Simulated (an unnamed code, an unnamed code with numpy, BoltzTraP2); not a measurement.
## KLiH2 (invented, alpha-NaFeO2 type): electron mobility, acoustic against temperature, fitted and tested on a withheld row

System: KLiH2 (invented, alpha-NaFeO2 type), 1 Li, 1 K and 2 H in the cell, space group R-3m. Cell as run: a = 5.976, b = 5.976, c = 5.976 Å, angles 32.2, 32.2, 32.2°, 4 atoms. From the study “KLiH2 (invented, alpha-NaFeO2 type): polar coupling, polarons and model mobilities”.

Method: DFT LDA, scalar-relativistic, plane waves, PAW (unnamed code). Settings shared by all rows: cutoff 420 eV. The relaxation-time mobilities include in-scattering, computed again from the inputs after a first pass without it. The continuum model cannot tell whether a carrier traps itself on a few atoms, as holes do in many halides and oxides. Two models stand side by side: the polaron model dresses the carrier and counts polar modes alone, while the relaxation-time model keeps the bare mass and adds acoustic and impurity scattering, so their mobilities need not agree. Hellwarth's formula also reads low where kT is well under the phonon energy, by about 3kT/2ħω. These are closed-form models on parabolic, isotropic bands, good for trends.

Models at n = N_ionised = 1e16 cm^-3; no intervalley or optical deformation scattering.

Results; the value marked ? is withheld:

```
temperature (K)  electron mobility, acoustic (cm²/Vs)
            100                                  4270
            150                                  2330
            200                                  1510
            300                                   822
            400                                   534
            500                                   382
            700                                     ?
```

Choose a law, fit it, and give the withheld electron mobility, acoustic (temperature = 700 K).

**Law.** Phonon-limited mobilities often follow a power of the temperature over a limited range, a straight line of ln μ against ln T. Only rows from 200 K up are used. In symbols, ln μ = c0 + c1 ln T, with electron mobility, acoustic in cm²/Vs.

**Fit.** Least squares on 4 rows: the means are 5.80205 for ln T and 6.56435 for ln μ; the sums about the means are Sxx = 0.469506 and Sxy = -0.704228. So c1 = Sxy/Sxx = -1.4999 and c0 = 6.56435 − c1 × 5.80205 = 15.267.

```
temperature (K)    ln T    ln μ  computed     fit  computed − fit
            200  5.2983  7.3199      1510  1510.3            -0.3
            300  5.7038  6.7117       822   822.1            -0.1
            400  5.9915  6.2804       534   534.0             0.0
            500  6.2146  5.9454       382   382.1            -0.1
```

The exponent is c1 = -1.5, so μ goes as T^-1.5 over this range. This recovers the T^(−3/2) law that the deformation-potential formula has built in.

**Prediction.** At temperature = 700 K, ln T = 6.5511, the fit gives ln μ = 5.4410, so the law predicts 230.7 cm²/Vs. The computed value is 231 cm²/Vs, within one unit of its last digit of the prediction. The row lies beyond the fitted rows, so this is an extrapolation.

Wall times in the study that this comes from, which may hold more runs than are used here (LDA, KLiH2, 4 atoms), all on 2 threads of AMD EPYC 9R45 (Zen 5), shared host:

| program | run | k-mesh | cutoff | dense mesh | runs | wall time |
| --- | --- | --- | --- | --- | --- | --- |
| unnamed code | SCF | 6×6×6 | 420 eV | – | 2 | 1 to 1.1 s each |
| unnamed code | cell relaxation | 6×6×6 | 420 eV | – | 1 | 1.5 s |
| unnamed code | cell relaxation | 9×9×9 | 420 eV | – | 2 | 2.1 to 3 s each |
| unnamed code | SCF, dense-mesh levels and bands, from a saved state | 9×9×9 | 420 eV | 18×18×18 | 1 | 2.7 s |
| unnamed code | SCF and states at listed k-points, from a saved state | 9×9×9 | 420 eV | – | 3 | 0.71 to 1.4 s each |
| BoltzTraP2 | BoltzTraP2 interpolation and integration | – | – | 18×18×18 | 1 | 4.6 s |
| unnamed code | relaxation of atoms and states at listed k-points | 6×6×6 | 420 eV | – | 6 | 1 to 1.7 s each |
| unnamed code | DFPT phonons | 9×9×9 | 420 eV | – | 1 | 30 s |

[Launcher and loader lines and one remark on files are left out of these logs.]

[Logs are printed without paths, hosts, clocks, repeated set-up lines and the standing remarks that a program may print on its own settings, such as how far it seeks lower states.]

[Hosts, paths, dates, database ids (printed as entryN), source tags and the programs' standing remarks are cut or masked in the printed files.]
